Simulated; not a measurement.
Records of electronic-structure calculations.

## Simulated STM of Mg(0001)-(√3×√3)R30°-H, top site

The cell holds 13 atoms: 12 Mg and 1 H. Its edges and angles: a = 5.560 Å, b = 5.560 Å, c = 26.574 Å, α = 90.0°, β = 90.0°, γ = 60.0°. Vacuum lies along c.

- method: plane-wave DFT, PBEsol, built-in PAW; Tersoff-Hamann images (and 3 further levels or steps)
- program: unnamed code
- settings of one run: cutoff 600 eV, 12×12×1 k-mesh, Fermi-Dirac occupations, smearing width 0.05 eV, surface Mg(0001)-(√3×√3)R30°-H, top site, biases (-0.1, -0.5, -1, 0.1, 0.5, 1) V, heights (2.5, 4) Å, PAW set soft 2
- cost: 6 runs, 3.2 min in all on 4 threads of Intel Xeon Platinum 8375C at 2.90GHz (Ice Lake), shared host (the runs of this entry)
- notes: The program’s warnings: xc potential rough in thin density. Windows of 0.1 eV or less hold few states of the mesh, so their images are sensitive to sampling. The in-plane cell was held at the value typed in, not relaxed.
- work function: 4.75 eV
- filled states, sample bias -0.1 V, setpoint the mean density at 2.5 Å: corrugation 0.15 Å, highest over Mg
- filled states, sample bias -0.1 V, setpoint the mean density at 4 Å: corrugation 0.23 Å, highest over Mg
- filled states, sample bias -0.5 V, setpoint the mean density at 2.5 Å: corrugation 0.62 Å, highest over H
- filled states, sample bias -0.5 V, setpoint the mean density at 4 Å: corrugation 0.41 Å, highest over H
- filled states, sample bias -1 V, setpoint the mean density at 2.5 Å: corrugation 0.66 Å, highest over H
- filled states, sample bias -1 V, setpoint the mean density at 4 Å: corrugation 0.45 Å, highest over H
- empty states, sample bias +0.1 V, setpoint the mean density at 2.5 Å: corrugation 0.63 Å, highest over H
- empty states, sample bias +0.1 V, setpoint the mean density at 4 Å: corrugation 0.40 Å, highest over H
- empty states, sample bias +0.5 V, setpoint the mean density at 2.5 Å: corrugation 0.70 Å, highest over H
- empty states, sample bias +0.5 V, setpoint the mean density at 4 Å: corrugation 0.47 Å, highest over H
- empty states, sample bias +1 V, setpoint the mean density at 2.5 Å: corrugation 0.55 Å, highest over H
- empty states, sample bias +1 V, setpoint the mean density at 4 Å: corrugation 0.31 Å, highest over H

The bright spots lie over Mg or, by bias and height, over H in the filled states and over H in the empty states, with corrugations from 0.15 to 0.70 Å. Between 3 and 5 Å the density falls as exp(−2κz) with κ from 1.19 to 1.31 Å⁻¹, so the current drops by a factor of 11 to 14 per ångström.

[Hosts, paths, dates, database ids (printed as entryN), source tags and the programs' standing remarks are cut or masked in the printed files.]
